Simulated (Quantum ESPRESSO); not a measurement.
## Na3TeBr (invented, antiperovskite type): band edges, effective masses and transport

Wanted: the gap, valleys, effective masses and constant-relaxation-time transport of Na3TeBr (invented, antiperovskite type).

Main program and level: Quantum ESPRESSO 7.5; DFT PBE, scalar-relativistic, plane waves, GBRV ultrasoft pseudopotentials.

### 1. The structure

The structure is cubic, space group Pm-3m (No. 221). Conventional cell: a = 6.460 Å, b = 6.460 Å, c = 6.460 Å, α = 90.00°, β = 90.00°, γ = 90.00°. Nearest to Br lie 12 Na at 4.57 Å. Nearest to Te lie 6 Na at 3.23 Å. Nearest to Na lie 2 Te at 3.23 Å. Farther neighbours and most contacts between anions are not listed.

### 2. A first look on a coarse mesh

A coarse mesh with broad smearing shows cheaply whether there is a gap and how far the cell is from rest. The later settings follow from it.

probe.in reads:

```
 &control
    calculation='scf',
    prefix='x',
    outdir='./tmp',
    pseudo_dir='./pseudo',
    tprnfor=.true.,
    tstress=.true.,
    verbosity='high',
 /
 &system
    ibrav=0,
    nat=5,
    ntyp=3,
    ecutwfc=45.0,
    ecutrho=270.0,
    occupations='smearing',
    smearing='gaussian',
    degauss=0.01,
 /
 &electrons
    conv_thr=1.0d-07,
    mixing_beta=0.7,
    electron_maxstep=100,
 /
ATOMIC_SPECIES
 Br     79.9040  Br.upf
 Te    127.6000  Te.upf
 Na     22.9898  Na.upf
CELL_PARAMETERS angstrom
     6.460000000    0.000000000    0.000000000
     0.000000000    6.460000000    0.000000000
     0.000000000    0.000000000    6.460000000
ATOMIC_POSITIONS crystal
 Br     0.000000000   0.000000000   0.000000000
 Te     0.500000000   0.500000000   0.500000000
 Na     0.500000000   0.500000000   0.000000000
 Na     0.500000000   0.000000000   0.500000000
 Na     0.000000000   0.500000000   0.500000000
K_POINTS automatic
 4 4 4 0 0 0
```

Started as:

```bash
$ OMP_NUM_THREADS=1 mpirun -n 4 pw.x -nk 4 -in probe.in > probe.out
```

What it wrote:

```text
Program PWSCF v.7.5

     This program is part of the open-source Quantum ESPRESSO suite
     for quantum simulation of materials; please cite
         "P. Giannozzi et al., J. Phys.:Condens. Matter 21 395502 (2009);
         "P. Giannozzi et al., J. Phys.:Condens. Matter 29 465901 (2017);
         "P. Giannozzi et al., J. Chem. Phys. 152 154105 (2020);
     in publications or presentations arising from this work. More details at

     Message from routine setup:
     using ibrav=0 with symmetry is DISCOURAGED, use correct ibrav instead

     G-vector sticks info
     --------------------
     sticks:   dense  smooth     PW     G-vecs:    dense   smooth      PW
     Sum        3197    2129    601               136411    74125   11123

     Using Slab Decomposition

     bravais-lattice index     =            0
     lattice parameter (alat)  =      12.2076  a.u.
     unit-cell volume          =    1819.2574 (a.u.)^3
     number of atoms/cell      =            5
     number of atomic types    =            3
     number of electrons       =        40.00
     number of Kohn-Sham states=           24
     kinetic-energy cutoff     =      45.0000  Ry
     charge density cutoff     =     270.0000  Ry
     scf convergence threshold =      1.0E-07
     mixing beta               =       0.7000
     number of iterations used =            8  plain     mixing
     Exchange-correlation=  SLA  PW   PBX  PBC
                           (   1   4   3   4   0   0   0)

     celldm(1)=  12.207631  celldm(2)=   0.000000  celldm(3)=   0.000000
     celldm(4)=   0.000000  celldm(5)=   0.000000  celldm(6)=   0.000000

     crystal axes: (cart. coord. in units of alat)
               a(1) = (   1.000000   0.000000   0.000000 )
               a(2) = (   0.000000   1.000000   0.000000 )
               a(3) = (   0.000000   0.000000   1.000000 )

     reciprocal axes: (cart. coord. in units 2 pi/alat)
               b(1) = (  1.000000  0.000000  0.000000 )
               b(2) = (  0.000000  1.000000  0.000000 )
               b(3) = (  0.000000  0.000000  1.000000 )

     PseudoPot. # 1 for Br read from file:
     ./pseudo/Br.upf
     Pseudo is Ultrasoft + core correction, Zval =  7.0
     Using radial grid of  879 points,  6 beta functions with:
                l(1) =   0
                l(2) =   0
                l(3) =   1
                l(4) =   1
                l(5) =   2
                l(6) =   2
     Q(r) pseudized with  8 coefficients,  rinner =    1.100   1.100   1.100
                                                       1.100   1.100

     PseudoPot. # 2 for Te read from file:
     ./pseudo/Te.upf
     Pseudo is Ultrasoft + core correction, Zval =  6.0
     Using radial grid of  891 points,  5 beta functions with:
                l(1) =   0
                l(2) =   0
                l(3) =   1
                l(4) =   1
                l(5) =   2
     Q(r) pseudized with  6 coefficients,  rinner =    1.800   1.800   1.800
                                                       1.800   1.800

     PseudoPot. # 3 for Na read from file:
     ./pseudo/Na.upf
     Pseudo is Ultrasoft, Zval =  9.0
     Using radial grid of  819 points,  5 beta functions with:
                l(1) =   0
                l(2) =   0
                l(3) =   1
                l(4) =   1
                l(5) =   2
     Q(r) pseudized with  8 coefficients,  rinner =    1.250   1.250   1.250
                                                       1.250   1.250

     atomic species   valence    mass     pseudopotential
     Br                7.00    79.90400     Br( 1.00)
     Te                6.00   127.60000     Te( 1.00)
     Na                9.00    22.98980     Na( 1.00)

     48 Sym. Ops., with inversion, found

                                    s                        frac. trans.

      isym =  1     identity

 cryst.   s( 1) = (     1          0          0      )
                  (     0          1          0      )
                  (     0          0          1      )

 cart.    s( 1) = (  1.0000000  0.0000000  0.0000000 )
                  (  0.0000000  1.0000000  0.0000000 )
                  (  0.0000000  0.0000000  1.0000000 )

      isym =  2     180 deg rotation - cart. axis [0,0,1]

 cryst.   s( 2) = (    -1          0          0      )
                  (     0         -1          0      )
                  (     0          0          1      )

 cart.    s( 2) = ( -1.0000000  0.0000000  0.0000000 )
                  (  0.0000000 -1.0000000  0.0000000 )
                  (  0.0000000  0.0000000  1.0000000 )

      isym =  3     180 deg rotation - cart. axis [0,1,0]

 cryst.   s( 3) = (    -1          0          0      )
                  (     0          1          0      )
                  (     0          0         -1      )

 cart.    s( 3) = ( -1.0000000  0.0000000  0.0000000 )
                  (  0.0000000  1.0000000  0.0000000 )
                  (  0.0000000  0.0000000 -1.0000000 )

      isym =  4     180 deg rotation - cart. axis [1,0,0]

 cryst.   s( 4) = (     1          0          0      )
                  (     0         -1          0      )
                  (     0          0         -1      )

 cart.    s( 4) = (  1.0000000  0.0000000  0.0000000 )
                  (  0.0000000 -1.0000000  0.0000000 )
                  (  0.0000000  0.0000000 -1.0000000 )

      isym =  5     180 deg rotation - cart. axis [1,1,0]

 cryst.   s( 5) = (     0          1          0      )
[...]
cart.    s( 5) = (  0.0000000  1.0000000  0.0000000 )
[...]
isym =  6     180 deg rotation - cart. axis [1,-1,0]

 cryst.   s( 6) = (     0         -1          0      )
[...]
cart.    s( 6) = (  0.0000000 -1.0000000  0.0000000 )
[...]
isym =  7      90 deg rotation - cart. axis [0,0,-1]

 cryst.   s( 7) = (     0         -1          0      )
[...]
cart.    s( 7) = (  0.0000000  1.0000000  0.0000000 )
[...]
isym =  8      90 deg rotation - cart. axis [0,0,1]

 cryst.   s( 8) = (     0          1          0      )
[...]
cart.    s( 8) = (  0.0000000 -1.0000000  0.0000000 )
[...]
isym =  9     180 deg rotation - cart. axis [1,0,1]

 cryst.   s( 9) = (     0          0          1      )
[...]
cart.    s( 9) = (  0.0000000  0.0000000  1.0000000 )
[...]
isym = 10     180 deg rotation - cart. axis [-1,0,1]

 cryst.   s(10) = (     0          0         -1      )
[...]
-52.9385 -52.9385 -52.9385 -24.8705 -24.8705 -24.8705 -24.8703 -24.8703
   -24.8703 -24.8035 -24.8035 -24.8035 -13.1932  -9.7565  -1.6895  -1.5398
    -1.5398  -1.4292  -1.2602  -1.2602   1.3045   2.8687   2.9619   4.7126

     occupation numbers
     1.0000   1.0000   1.0000   1.0000   1.0000   1.0000   1.0000   1.0000
     1.0000   1.0000   1.0000   1.0000   1.0000   1.0000   1.0000   1.0000
     1.0000   1.0000   1.0000   1.0000   0.0000   0.0000   0.0000   0.0000

          k = 0.0000 0.0000-0.5000 (  9242 PWs)   bands (ev):

   -52.9385 -52.9385 -52.9385 -24.8705 -24.8704 -24.8704 -24.8704 -24.8704
   -24.8703 -24.8036 -24.8035 -24.8035 -13.1928  -9.7485  -1.8017  -1.5713
    -1.4216  -1.4216  -1.3726  -1.3726   1.9387   2.8043   3.1247   4.4042

     occupation numbers
     1.0000   1.0000   1.0000   1.0000   1.0000   1.0000   1.0000   1.0000
[...]
k = 0.0000 0.2500 0.2500 (  9294 PWs)   bands (ev):

[...]
occupation numbers
[...]
k = 0.0000 0.2500-0.5000 (  9278 PWs)   bands (ev):

[...]
occupation numbers
[...]
k = 0.0000-0.5000-0.5000 (  9300 PWs)   bands (ev):

[...]
occupation numbers
[...]
k = 0.2500 0.2500 0.2500 (  9273 PWs)   bands (ev):

[...]
occupation numbers
[...]
k = 0.2500 0.2500-0.5000 (  9254 PWs)   bands (ev):

[...]
occupation numbers
[...]
k = 0.2500-0.5000-0.5000 (  9280 PWs)   bands (ev):

[...]
occupation numbers
[...]
1.0000   1.0000   1.0000   1.0000   1.0000   1.0000   1.0000   1.0000
     1.0000   1.0000   1.0000   1.0000   0.0000   0.0000   0.0000   0.0000

          k =-0.5000-0.5000-0.5000 (  9328 PWs)   bands (ev):

   -52.9385 -52.9385 -52.9385 -24.8712 -24.8712 -24.8712 -24.8696 -24.8696
   -24.8696 -24.8064 -24.8022 -24.8022 -13.1913  -9.7162  -1.7101  -1.7101
    -1.7101  -1.5185  -1.5185  -1.5185   3.3003   3.3003   3.3003   4.0689

     occupation numbers
     1.0000   1.0000   1.0000   1.0000   1.0000   1.0000   1.0000   1.0000
     1.0000   1.0000   1.0000   1.0000   1.0000   1.0000   1.0000   1.0000
     1.0000   1.0000   1.0000   1.0000   0.0000   0.0000   0.0000   0.0000

     the Fermi energy is     0.1569 ev

!    total energy              =    -359.69299762 Ry
     estimated scf accuracy    <       0.00000006 Ry
     smearing contrib. (-TS)   =      -0.00000000 Ry
     internal energy E=F+TS    =    -359.69299762 Ry

     The total energy is F=E-TS. E is the sum of the following terms:
     one-electron contribution =    -309.27937057 Ry
     hartree contribution      =     158.64329500 Ry
     xc contribution           =     -83.53077416 Ry
     ewald contribution        =    -125.52614789 Ry

     convergence has been achieved in   8 iterations

     Forces acting on atoms (cartesian axes, Ry/au):

     atom    1 type  1   force =     0.00000000    0.00000000    0.00000000
     atom    2 type  2   force =     0.00000000    0.00000000    0.00000000
     atom    3 type  3   force =     0.00000000    0.00000000    0.00000000
     atom    4 type  3   force =     0.00000000    0.00000000    0.00000000
     atom    5 type  3   force =     0.00000000    0.00000000    0.00000000
     The non-local contrib.  to forces
     atom    1 type  1   force =     0.00000000    0.00000000    0.00000000
     atom    2 type  2   force =     0.00000000    0.00000000    0.00000000
     atom    3 type  3   force =     0.00000000    0.00000000    0.00000000
     atom    4 type  3   force =     0.00000000    0.00000000    0.00000000
     atom    5 type  3   force =     0.00000000    0.00000000    0.00000000
     The ionic contribution  to forces
     atom    1 type  1   force =    -0.00000000   -0.00000000   -0.00000000
     atom    2 type  2   force =     0.00000000    0.00000000    0.00000000
     atom    3 type  3   force =     0.00000000    0.00000000   -0.00000000
     atom    4 type  3   force =     0.00000000   -0.00000000    0.00000000
     atom    5 type  3   force =    -0.00000000    0.00000000    0.00000000
     The local contribution  to forces
     atom    1 type  1   force =    -0.00000000    0.00000000    0.00000000
[...]
The core correction contribution to forces
[...]
The Hubbard contrib.    to forces
[...]
atom    3 type  3   force =     0.00000000    0.00000000    0.00000000
     atom    4 type  3   force =     0.00000000    0.00000000    0.00000000
     atom    5 type  3   force =     0.00000000    0.00000000    0.00000000
     The SCF correction term to forces
     atom    1 type  1   force =     0.00000000    0.00000000    0.00000000
     atom    2 type  2   force =     0.00000000    0.00000000    0.00000000
     atom    3 type  3   force =    -0.00000000   -0.00000000   -0.00000000
     atom    4 type  3   force =     0.00000000   -0.00000000    0.00000000
     atom    5 type  3   force =    -0.00000000    0.00000000   -0.00000000

     Total force =     0.000000     Total SCF correction =     0.000000

     Computing stress (Cartesian axis) and pressure

          total   stress  (Ry/bohr**3)                   (kbar)     P=      -20.73
  -0.00014091   0.00000000   0.00000000          -20.73        0.00        0.00
   0.00000000  -0.00014091   0.00000000            0.00      -20.73        0.00
   0.00000000   0.00000000  -0.00014091            0.00        0.00      -20.73

     kinetic stress (kbar)   3466.59      0.00      0.00
                                0.00   3466.59      0.00
                                0.00      0.00   3466.59

     local   stress (kbar)   7712.54      0.00     -0.00
                                0.00   7712.54      0.00
                               -0.00      0.00   7712.54

     nonloc. stress (kbar) -10610.97      0.00      0.00
                                0.00 -10610.97      0.00
                                0.00      0.00 -10610.97

     hartree stress (kbar)   4275.96      0.00      0.00
                                0.00   4275.96     -0.00
                                0.00     -0.00   4275.96

     exc-cor stress (kbar)   1066.07      0.00      0.00
                                0.00   1066.07     -0.00
                                0.00     -0.00   1066.07

     corecor stress (kbar)  -2547.58     -0.00      0.00
                               -0.00  -2547.58     -0.00
                                0.00     -0.00  -2547.58

     ewald   stress (kbar)  -3383.35     -0.00     -0.00
                               -0.00  -3383.35     -0.00
                               -0.00     -0.00  -3383.35

     hubbard stress (kbar)      0.00      0.00      0.00
                                0.00      0.00      0.00
                                0.00      0.00      0.00

     DFT-D   stress (kbar)      0.00      0.00      0.00
[...]
XDM     stress (kbar)      0.00      0.00      0.00
[...]
dft-nl  stress (kbar)      0.00      0.00      0.00
                                0.00      0.00      0.00
                                0.00      0.00      0.00

     TS-vdW  stress (kbar)      0.00      0.00      0.00
                                0.00      0.00      0.00
                                0.00      0.00      0.00

     MDB     stress (kbar)      0.00      0.00      0.00
                                0.00      0.00      0.00
                                0.00      0.00      0.00

     3D-RISM stress (kbar)      0.00      0.00      0.00
                                0.00      0.00      0.00
                                0.00      0.00      0.00

     Writing all to output data dir ./tmp/x.save/ :
     XML data file, charge density, pseudopotentials, collected wavefunctions

   JOB DONE.
```

The job ended after 16 s (4 MPI ranks of Arm Neoverse V2, shared host; peak memory 0.24 GiB; 65 s of CPU time).

Numbers from this step:

```yaml
free_energy: -4893.8725 eV
energy_per_atom: -978.7745 eV
volume_per_atom: 53.92 Å³
pressure: -2.073 GPa
gap_on_the_ground_state_mesh: 2.027 eV
```

The cell starts stretched (-2.1 GPa), and the mesh shows a gap of 2.03 eV.

[end of part 1 of 5]

[Launcher and loader lines and one remark on files are left out of these logs.]

[Logs are printed without paths, hosts, clocks, repeated set-up lines and the standing remarks that a program may print on its own settings, such as how far it seeks lower states.]

[Hosts, paths, dates, database ids (printed as entryN), source tags and the programs' standing remarks are cut or masked in the printed files.]
